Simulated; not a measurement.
# CdO (model cell, started as NiAs type): from the cell to its phonons, part 2 of 2

Aim: the vibrations of CdO (model cell, started as NiAs type), their spectra, and whether the structure is stable.

DFT PBEsol, scalar-relativistic, plane waves, PAW; PAW set soft_1.

So far. Step 4 (Tight relaxation): The forces vanish by symmetry and the pressure is -0.001 GPa, within the tolerances set. The cell now holds 13.10 Å³/atom. Step 5 (Zone-centre response): Before it was imposed, the acoustic sum rule was missed by 5.7e-5 eV/Å². Small misses are needed for a sound result but don't prove that mesh and cutoff are converged. The lowest optical mode is real, 58.8 cm⁻¹. The relaxed cell has a = 3.253, c = 5.717 Å (conventional setting).

The structure was built from a prototype and need not be the compound's stable phase.

## 6. Response at finite wavevector

Stability and thermal properties need the whole zone. Linear response on a 3×3×2 q mesh gives force constants as far as a supercell of that size would.

Contents of input.yaml:

```yaml
crystal:
  lattice:
    - [3.2529767387, 0.0, 0.0]
    - [-1.6264883693, 2.8171604937, 0.0]
    - [0.0, 0.0, 5.7174310197]
  atoms:
    - { symbol: Cd, position: [0.0, 0.0, 0.0] }
    - { symbol: Cd, position: [0.0, 0.0, 0.5] }
    - { symbol: O, position: [0.3333333333, 0.6666666667, 0.25] }
    - { symbol: O, position: [0.6666666667, 0.3333333333, 0.75] }
kpoints:
  mp_grid: { grid: [15, 15, 8] }
hamiltonian:
  xc: pbesol
  pseudopotentials: { kind: paw, paw: { folder: soft_1 }, xc_functional: pbe }
scf:
  occupations: { method: methfessel_paxton, width: 0.2 }
output:
  eigenvalues: true
phonons:
  method: dfpt
  qmesh: [3, 3, 2]
  temperatures: { t_max: 1000, t_step: 50 }
  qpath:
    path:
      - [[0.0, 0.0, 0.0], [0.5, 0.0, 0.0], [0.33333333, 0.33333333, 0.0], [0.0, 0.0, 0.0], [0.0, 0.0, 0.5], [0.5, 0.0, 0.5], [0.33333333, 0.33333333, 0.5], [0.0, 0.0, 0.5]]
      - [[0.5, 0.0, 0.5], [0.5, 0.0, 0.0]]
      - [[0.33333333, 0.33333333, 0.5], [0.33333333, 0.33333333, 0.0]]
    npoints: 10
```

Started as:

```
$ dft run input.yaml --threads 4 --pin off --max-ram 10240MiB --backend cpu --events-out ev --progress --plain --runs-dir out
```

Numbers of over 12 decimals in the logs are rounded to 6 here.

The program printed:

```text
Warning: phonons: the dynamical matrix that this run interpolates holds no multipole term above the dipole-dipole one, and a site of this crystal is no centre of inversion, so its interpolated transverse optical and acoustic branches and sound speeds can stay off near Gamma, and the density of states and the thermodynamics with them. What a run solves at a wave vector of phonons.qpoints, Gamma apart, where the deck admits one, is free of this, and under fd what a larger phonons.supercell samples
[...]
Crystal: 4 atoms, lattice volume = 52.395 Å³
Basis set: ecut = 420 eV, 1051 PW (Γ), exchange–correlation on 48×48×80 points (8 copies of the dense FFT grid, shifted against one another)
Bands: 32, of which v1, the nominal top of the filled ones, is band 26 counted from 1 (25 counted from 0)
Symmetry: 24 space group operations
k-points: 135 of 1800
[...]
SCF iter   1: F=—  HF=-17489.709668 eV  |F-HF|=—  |Δ(HF+E_count)|=         —  Δρ=9.82e-2  dr2=3.76e0  ethr=3.10e-3  ⟨swp⟩=4.5  Hψ=14974  notcnv=0
[...]
SCF iter  11: F=-17488.729422 eV  HF=-17488.729422 eV  |F-HF|=0.00e0  |Δ(HF+E_count)|=  7.28e-12  S|Δr|=    0.00e0  Δρ=1.05e-7  dr2=6.01e-12  ethr=1.00e-12  ⟨swp⟩=10.0  Hψ=21032  notcnv=0
SCF 1 converged in 11 iterations: F = -17488.729422 eV  dr2 = 6.01e-12
[...]
SCF iter   3: F=-17488.729422 eV  HF=-17488.729422 eV  |F-HF|=7.28e-12  |Δ(HF+E_count)|=  3.64e-12  S|Δr|=    0.00e0  Δρ=7.35e-8  dr2=1.12e-12  ethr=1.00e-12  ⟨swp⟩=2.0  Hψ=9495  notcnv=0
SCF 2 converged in 3 iterations: F = -17488.729422 eV  dr2 = 1.12e-12
phonons: the bands overlap, so this run is a metal and interpolates without the dipole-dipole term. If the crystal is really an insulator or semiconductor, its LO-TO splitting is missing
NSCF: frozen V_eff on 135 k-points
WARN: eigensolver did not converge (k=0): 1 band(s) unlocked after 20 sweeps at ethr=1.41e-12 eV (storage-precision floor; scheduled 1.00e-12 eV) (lowest unlocked band 31, counted from 0; max residual 2.36e-6 eV among the unlocked bands, 2.36e-6 eV over every band; other slots of this pass that fall short are told together in one closing line; warning suppressed until the next SCF loop or pass starts)
WARN: eigensolver did not converge in 4 slots of this pass, the one above among them; of largest residual over every band (k=10): 1 band(s) unlocked (lowest unlocked band 31, counted from 0; max residual 2.47e-6 eV among the unlocked bands, 2.47e-6 eV over every band); of lowest unlocked band (k=0): band 31
[...]
DFPT response loops at q = (0, 0, 0) (fractional): preconditioner auto → Kerker (q_TF=auto, 2.725 Å⁻¹) (partly filled bands, converged f_vac=0.019); β = 1.00, the filter's whole step (`scf.mixing.beta` (0.50) is not read by the response loops under this deck's `scf.mixing.preconditioner`; to damp them name `kerker` or `kerker_dos`, under which they read `scf.mixing.beta`, and type it under 1.00, their step now; both keys bind the ground state too); Broyden in place of MSR1
[...]
SCF converged after 11 iterations
[...]
Free energy (F): -17488.729422 eV
[...]
Internal energy: -17488.736059 eV  (E = F + TS)
E sigma→0 (E₀):  -17488.731081 eV
Entropy (-TS):   0.006637 eV (1.659 meV/atom)
Fermi energy:    12.301375 eV
[...]
--- Band table (eV; the first three rows and the last of 135) ---
  k-point 0: bands = [... 22 lower, 11.1082, 11.1082, 11.6520, 12.3096, 12.3096, 16.8456, 18.9684, 25.1338, ... 2 higher]
  k-point 1: bands = [... 22 lower, 11.1623, 11.1623, 12.1661, 12.2699, 12.2699, 16.6342, 19.2327, 25.2229, ... 2 higher]
  k-point 2: bands = [... 22 lower, 11.3116, 11.3116, 12.1551, 12.1551, 12.9985, 16.1278, 19.8919, 24.4890, ... 2 higher]
  k-point 134: bands = [... 22 lower, 9.4028, 9.4028, 12.0410, 12.0410, 18.4592, 18.4592, 19.1154, 19.1154, ... 2 higher]
--- Phonons (Γ-DFPT): 4 representative perturbations + reference (Σ response iterations 16) ---
  ASR residual: 5.473e-5 → 0.000e0 eV/Å²; symmetrization residual: 4.780e-7 eV/Å²
  ASR residual per site (eV/Å²): 5.47e-5 5.47e-5 2.15e-5 2.15e-5
[...]
--- Phonons (arbitrary-q DFPT): 6 irreducible q on the 3×3×2 mesh ---
  q = [0.0000, 0.0000, 0.0000] (star 1, of the zone-centre solve; hermiticity 7.68e-8, symmetrization 8.96e-11): -0.00 0.00 0.00 58.84 58.84 214.24 214.24 228.96 247.75 247.75 250.49 424.84
  q = [0.0000, 0.0000, -0.5000] (star 1, 4 solved perturbations in 1135 linear systems a pass and spin channel, the states on 488 of 1800 k-point pairs; hermiticity 1.12e-7, symmetrization 1.53e-9): 35.39 35.39 35.39 35.39 157.87 157.87 236.78 236.78 236.78 236.78 423.32 423.32
[...]
sum rule: each row above includes the acoustic sum rule's correction from the zone centre's row sums; it moved no ω² by more than (0.60 cm⁻¹)²
  mesh force constants: q→R imaginary residual 0.00e0; ASR residual 5.473e-5 → 0.000e0 eV/Å²; symmetrization residual 3.997e-15 eV/Å²
  interpolated dispersion: 93 rows × 12 modes
  density of states and harmonic sums: on the 24×24×12 q-mesh, interpolated from the force constants of a 3×3×2 supercell (no non-analytic term)
  largest difference from the sums on the solved wave vectors: F 3.39e-2 eV, S 4.82e-5 and C_V 1.43e-5 eV/K
  zero-point energy: 0.158460 eV/cell   skipped modes (ω ≤ 0): 3   left out of the sums: 3.62e-5 of the cell's modes: C_V's classical limit lies that fraction below 3 k_B per atom; for a crystal, a wire or a layer, F and S can be off by more, and a phonons.interpolated_qmesh denser along its periods is the remedy for the sampling
```

Wall time 12 min (4 threads of Arm Neoverse V1, shared host); peak memory 3.6 GiB; 47 min of CPU time.

Numbers from this step:

```
sum-rule residual before enforcement                    : 5.47e-5 eV/Å²
lowest frequency on the path                            : 0 cm⁻¹
highest frequency on the path or at a solved wavevector : 442.8 cm⁻¹
mean frequency                                          : 213 cm⁻¹
Debye temperature (second moment)                       : 449 K
logarithmic mean frequency                              : 178.8 cm⁻¹
lowest mode on the q mesh (acoustic modes at Γ apart)   : 35.39 cm⁻¹
zero-point energy per atom                              : 39.62 meV
heat capacity at 300 K                                  : 22.46 J/(mol atoms K)
vibrational entropy at 300 K                            : 30.09 J/(mol atoms K)
```

Frequencies (cm⁻¹) solved at each irreducible wavevector; negative means imaginary. Frequencies by wavevector, by row:

| q in reciprocal lattice units | star | mode 1 | mode 2 | mode 3 | mode 4 | mode 10 | mode 11 | mode 12 |
| --- | --- | --- | --- | --- | --- | --- | --- | --- |
| 0 0 0 | 1 | 0 | 0 | 0 | 58.8 | 247.8 | 250.5 | 424.8 |
| 0 0 -0.5 | 1 | 35.4 | 35.4 | 35.4 | 35.4 | 236.8 | 423.3 | 423.3 |
| 0 0.3333 0 | 6 | 52.5 | 70.8 | 81.1 | 115.1 | 353.1 | 359.4 | 410.9 |
| 0 0.3333 -0.5 | 6 | 74.5 | 74.5 | 118.3 | 118.3 | 284.1 | 398.3 | 398.3 |
| 0.3333 0.3333 0 | 2 | 76.2 | 110.3 | 110.3 | 150.2 | 343 | 343 | 400.3 |
| 0.3333 0.3333 -0.5 | 2 | 113 | 113 | 133.4 | 133.4 | 363.1 | 372 | 372 |

Interpolated from a 3×3×2 q mesh. Phonon branches along the path, in cm⁻¹:

```
    point  branch 1  branch 2  branch 3  branch 4  branch 9  branch 10  branch 11  branch 12
        Γ         0         0         0        59       248        248        250        425
  halfway        35        60        74       101       284        313        373        387
        M        72        79        87       126       310        317        394        437
  halfway        74        95       106       122       303        326        378        422
        K        76       110       110       150       340        343        343        400
  halfway        40        77        83       106       273        332        374        385
        Γ         0         0         0        59       248        248        250        425
  halfway        18        18        51        51       246        246        328        441
        A        35        35        35        35       237        237        423        423
  halfway        63        63        99        99       302        302        384        384
        L        84        84       135       135       274        274        422        422
  halfway        96        96       135       135       313        313        407        407
        H       113       113       133       133       363        363        372        372
  halfway        75        75       104       104       300        300        383        383
        A        35        35        35        35       237        237        423        423
jump to L        84        84       135       135       274        274        422        422
  halfway        81        86        97       137       291        301        403        435
        M        72        79        87       126       310        317        394        437
jump to H       113       113       133       133       363        363        372        372
  halfway        98       112       112       149       349        355        355        393
        K        76       110       110       150       340        343        343        400
```

Tetrahedra on a 24×24×12 mesh, mean over bins of 5 cm-1. Interpolated from a 3×3×2 q mesh. Table of phonon density of states by wavenumber; read off at these points:

wavenumber (cm⁻¹), phonon density of states (1/cm⁻¹/cell) and a bar:
```
        2     0.0001 
       18     0.0017 #
       32     0.0074 ###
       48     0.0155 ######
       62     0.0343 ##############
       78     0.0624 ##########################
       82     0.0733 ##############################
       92     0.0568 #######################
      108     0.0402 ################
      122     0.0411 #################
      138     0.0241 ##########
      152     0.0313 #############
      158     0.0656 ###########################
      168     0.0427 #################
      182     0.0241 ##########
      198     0.0060 ##
      212     0.0031 #
      228     0.0559 #######################
      232     0.0425 #################
      248     0.0356 ###############
      262     0.0356 ###############
      278     0.0287 ############
      292     0.0347 ##############
      302     0.0357 ###############
      308     0.0346 ##############
      322     0.0271 ###########
      338     0.0141 ######
      352     0.0056 ##
      368     0.0170 #######
      382     0.0258 ###########
      392     0.0390 ################
      398     0.0333 ##############
      412     0.0269 ###########
      428     0.0146 ######
      442     0.0002
```

The partial phonon density of states has structure finer than the step of the table below, so its rows give means over 10 cm⁻¹, whole bins alone (the curve runs from -10 to 465 cm⁻¹). Peaks (cm⁻¹: height): Cd 85.7: 0.0699, 160.4: 0.0596; O 226.2: 0.0467, 262.1: 0.0372, 390.6: 0.0354.

Phonopy on the run's constants, 21x21x11 mesh, Gaussian sigma 3.4 cm-1. Interpolated from a 3×3×2 q mesh. Table of partial phonon density of states by wavenumber; means over each step; values in 1/cm⁻¹/cell:

```csv
wavenumber (cm⁻¹),Cd,O
0,1.6e-4,2.2e-5
10,8.2e-4,1.2e-4
20,0.00219,2.9e-4
30,0.00548,6.8e-4
40,0.0103,0.00113
50,0.0166,0.00143
60,0.0294,0.00194
70,0.0454,0.00228
80,0.0634,0.00248
90,0.0605,0.00210
100,0.0460,0.00184
110,0.0390,0.00160
120,0.0377,0.00150
130,0.0316,0.00126
140,0.0203,7.8e-4
150,0.0279,9.1e-4
160,0.0533,0.00195
170,0.0368,0.00186
180,0.0235,0.00173
190,0.0129,0.00117
200,0.00516,8.0e-4
210,0.00225,0.00244
220,0.00157,0.0244
230,0.00253,0.0428
240,0.00233,0.0333
250,0.00250,0.0329
260,0.00255,0.0334
270,0.00216,0.0308
280,0.00216,0.0305
290,0.00211,0.0313
300,0.00221,0.0336
310,0.00181,0.0295
320,0.00137,0.0247
330,9.0e-4,0.0186
340,5.4e-4,0.0125
350,3.1e-4,0.00721
360,3.9e-4,0.00928
370,6.4e-4,0.0188
380,6.8e-4,0.0270
390,7.7e-4,0.0339
400,6.6e-4,0.0322
410,5.0e-4,0.0279
420,3.2e-4,0.0198
430,2.0e-4,0.0124
440,6.4e-5,0.00297
450,2.4e-6,6.6e-5
460,0,0
```

Harmonic thermodynamic functions per atom, from the density of states. Interpolated from a 3×3×2 q mesh. Thermodynamic functions, by row:

| T (K) | F_vib (meV/atom) | S (J/mol-atom/K) | C_V (J/mol-atom/K) |
| --- | --- | --- | --- |
| 0 | 39.62 | 0 | 0 |
| 50 | 39.09 | 3.273 | 6.159 |
| 100 | 35.71 | 9.81 | 13.08 |
| 200 | 19.24 | 21.43 | 20.03 |
| 300 | -7.68 | 30.09 | 22.46 |
| 400 | -42.44 | 36.71 | 23.48 |
| 500 | -83.33 | 42.01 | 23.98 |
| 600 | -129.2 | 46.41 | 24.27 |
| 700 | -179.3 | 50.17 | 24.44 |
| 800 | -233 | 53.44 | 24.56 |
| 900 | -289.9 | 56.34 | 24.64 |
| 1000 | -349.7 | 58.93 | 24.69 |

Harmonic mean-square displacement, third of the trace. Interpolated from a 3×3×2 q mesh. Mean square displacements, by row:

```
T (K)  Cd1 U_eq (Å²)  Cd2 U_eq (Å²)  O3 U_eq (Å²)  O4 U_eq (Å²)
    0        0.00154        0.00154       0.00393       0.00393
  100        0.00345        0.00345       0.00524       0.00524
  300        0.00946        0.00946       0.01062       0.01062
  600        0.01873        0.01873       0.02004       0.02004
```

Symmetry leaves 6 wavevectors to solve. The lowest mode among them, the acoustic zeros apart, lies at q = (0, 0, -0.5) and is real, 35.4 cm⁻¹.

## 7. Another isotope, element Cd, natural mass 112.414 amu

An isotope changes the mass and not the force constants, so no new electronic calculation is needed; the shifts show which modes move this element.

The same force constants with the mass of Cd changed from 112.414 to 115.905 u (phonopy, no LO-TO term). Both lists are sorted by frequency; levels can cross, so a row need not hold one and the same mode. Modes under 3 cm⁻¹ are left out. Isotope shifts, by row, the first 40 of 45 rows:

| q | rank | natural mass (cm⁻¹) | changed mass (cm⁻¹) |
| --- | --- | --- | --- |
| 0 0 0 | 4 | 58.84 | 57.95 |
| 0 0 0 | 5 | 58.84 | 57.95 |
| 0 0 0 | 6 | 214.2 | 214.2 |
| 0 0 0 | 7 | 214.2 | 214.2 |
| 0 0 0 | 8 | 229 | 225.5 |
| 0 0 0 | 9 | 247.8 | 247.3 |
| 0 0 0 | 10 | 247.8 | 247.3 |
| 0 0 0 | 11 | 250.5 | 250 |
| 0 0 0 | 12 | 424.8 | 424.8 |
| 0 0 -0.5 | 1 | 35.39 | 34.89 |
| 0 0 -0.5 | 2 | 35.39 | 34.89 |
| 0 0 -0.5 | 3 | 35.39 | 34.89 |
| 0 0 -0.5 | 4 | 35.39 | 34.89 |
| 0 0 -0.5 | 5 | 157.9 | 155.7 |
| 0 0 -0.5 | 6 | 157.9 | 155.7 |
| 0 0 -0.5 | 7 | 236.8 | 236.5 |
| 0 0 -0.5 | 8 | 236.8 | 236.5 |
| 0 0 -0.5 | 9 | 236.8 | 236.5 |
| 0 0 -0.5 | 10 | 236.8 | 236.5 |
| 0 0 -0.5 | 11 | 423.3 | 422.8 |
| 0 0 -0.5 | 12 | 423.3 | 422.8 |
| 0 0.3333 0 | 1 | 52.52 | 51.79 |
| 0 0.3333 0 | 2 | 70.84 | 69.84 |
| 0 0.3333 0 | 3 | 81.06 | 79.83 |
| 0 0.3333 0 | 4 | 115.1 | 113.4 |
| 0 0.3333 0 | 5 | 158.7 | 156.4 |
| 0 0.3333 0 | 6 | 186.3 | 183.7 |
| 0 0.3333 0 | 7 | 220.7 | 220.4 |
| 0 0.3333 0 | 8 | 225.4 | 225.4 |
| 0 0.3333 0 | 9 | 298 | 297.8 |
| 0 0.3333 0 | 10 | 353.1 | 352.8 |
| 0 0.3333 0 | 11 | 359.4 | 359.4 |
| 0 0.3333 0 | 12 | 410.9 | 410.6 |
| 0 0.3333 -0.5 | 1 | 74.49 | 73.41 |
| 0 0.3333 -0.5 | 2 | 74.49 | 73.41 |
| 0 0.3333 -0.5 | 3 | 118.2 | 116.6 |
| 0 0.3333 -0.5 | 4 | 118.2 | 116.6 |
| 0 0.3333 -0.5 | 5 | 158.8 | 156.4 |
| 0 0.3333 -0.5 | 6 | 158.8 | 156.4 |
| 0 0.3333 -0.5 | 7 | 268.6 | 268.4 |

A mode of this element alone would shift by -1.52 %. The highest zone-centre frequency without the field goes from 424.8 to 424.8 cm⁻¹ (+0.0 %). The product of the frequency ratios over all optical modes at Γ is 0.950; the product rule, (m/m′)^(3k/2) (M′/M)^(3/2) with k = 2 such atoms and M the mass of the cell, gives 0.950.

## 8. Isotope substitution, element O, natural mass 15.999 amu

The same for O, from 16.00 to 18.00 u.

The same force constants with the mass of O changed from 15.999 to 17.999 u (phonopy, no LO-TO term). Both lists are sorted by frequency; levels can cross, so a row need not hold one and the same mode. Modes under 3 cm⁻¹ are left out. Isotope shifts, by row, the first 40 of 45 rows:

| q | rank | natural mass (cm⁻¹) | changed mass (cm⁻¹) |
| --- | --- | --- | --- |
| 0 0 0 | 4 | 58.84 | 58.84 |
| 0 0 0 | 5 | 58.84 | 58.84 |
| 0 0 0 | 6 | 214.2 | 202 |
| 0 0 0 | 7 | 214.2 | 202 |
| 0 0 0 | 8 | 229 | 229 |
| 0 0 0 | 9 | 247.8 | 235.4 |
| 0 0 0 | 10 | 247.8 | 235.4 |
| 0 0 0 | 11 | 250.5 | 238 |
| 0 0 0 | 12 | 424.8 | 400.5 |
| 0 0 -0.5 | 1 | 35.39 | 35.22 |
| 0 0 -0.5 | 2 | 35.39 | 35.22 |
| 0 0 -0.5 | 3 | 35.39 | 35.22 |
| 0 0 -0.5 | 4 | 35.39 | 35.22 |
| 0 0 -0.5 | 5 | 157.9 | 157.1 |
| 0 0 -0.5 | 6 | 157.9 | 157.1 |
| 0 0 -0.5 | 7 | 236.8 | 224.3 |
| 0 0 -0.5 | 8 | 236.8 | 224.3 |
| 0 0 -0.5 | 9 | 236.8 | 224.3 |
| 0 0 -0.5 | 10 | 236.8 | 224.3 |
| 0 0 -0.5 | 11 | 423.3 | 401.1 |
| 0 0 -0.5 | 12 | 423.3 | 401.1 |
| 0 0.3333 0 | 1 | 52.52 | 52.25 |
| 0 0.3333 0 | 2 | 70.84 | 70.55 |
| 0 0.3333 0 | 3 | 81.06 | 81.06 |
| 0 0.3333 0 | 4 | 115.1 | 115 |
| 0 0.3333 0 | 5 | 158.7 | 158.3 |
| 0 0.3333 0 | 6 | 186.3 | 185.7 |
| 0 0.3333 0 | 7 | 220.7 | 209.2 |
| 0 0.3333 0 | 8 | 225.4 | 212.7 |
| 0 0.3333 0 | 9 | 298 | 282 |
| 0 0.3333 0 | 10 | 353.1 | 334 |
| 0 0.3333 0 | 11 | 359.4 | 339.2 |
| 0 0.3333 0 | 12 | 410.9 | 388.3 |
| 0 0.3333 -0.5 | 1 | 74.49 | 74.3 |
| 0 0.3333 -0.5 | 2 | 74.49 | 74.3 |
| 0 0.3333 -0.5 | 3 | 118.2 | 117.7 |
| 0 0.3333 -0.5 | 4 | 118.2 | 117.7 |
| 0 0.3333 -0.5 | 5 | 158.8 | 158.6 |
| 0 0.3333 -0.5 | 6 | 158.8 | 158.6 |
| 0 0.3333 -0.5 | 7 | 268.6 | 253.9 |

A mode of this element alone would shift by -5.72 %. The highest zone-centre frequency without the field goes from 424.8 to 400.5 cm⁻¹ (-5.7 %). The product of the frequency ratios over all optical modes at Γ is 0.719; the product rule, (m/m′)^(3k/2) (M′/M)^(3/2) with k = 2 such atoms and M the mass of the cell, gives 0.719.

## 9. Results

```
space group after relaxation (within 0.01 Å)            : P6_3/mmc
volume per atom                                         : 13.1 Å³
electronic character                                    : no gap on this mesh
highest optical mode at the zone centre (no LO-TO term) : 425 cm⁻¹
lowest optical zone-centre mode                         : 58.8 cm⁻¹
lowest mode on the q mesh (acoustic modes at Γ apart)   : 35.4 cm⁻¹
highest frequency on the path or at a solved wavevector : 443 cm⁻¹
zero-point energy per atom                              : 39.6 meV
heat capacity at 300 K                                  : 22.5 J/(mol atoms K)
vibrational entropy at 300 K                            : 30.1 J/(mol atoms K)
Debye temperature (second moment)                       : 449 K
imaginary modes on the 3×3×2 q mesh                     : none
```

In words: The structure is a minimum as far as tested: no mode is imaginary at the 6 irreducible wavevectors of the 3×3×2 mesh, and the softest away from the acoustic zeros lies at 35 cm⁻¹. The optical modes at Γ span 59 to 425 cm⁻¹. The highest mode in this list at Γ, 424.8 cm⁻¹, is mostly motion of O (100 % of the kinetic energy). With no gap, or one that is small against the smearing, the frequencies hang on the k mesh and the smearing, most of all near Kohn anomalies. A semilocal functional can close a gap that the real compound would have, so the metallic treatment may be an artefact of the level. The PAW files were made for PBE and serve the other functionals too. A phonon run warned that its eigensolver left some bands unconverged in a pass. The starting cell was built on a prototype and not taken from a measurement, so the phase need not exist. These are harmonic frequencies at zero temperature: anharmonic shifts, linewidths and thermal expansion are left out.

[Logs are printed without paths, hosts, clocks, repeated set-up lines and the standing remarks that a program may print on its own settings, such as how far it seeks lower states.]

[Hosts, paths, dates, database ids (printed as entryN), source tags and the programs' standing remarks are cut or masked in the printed files.]
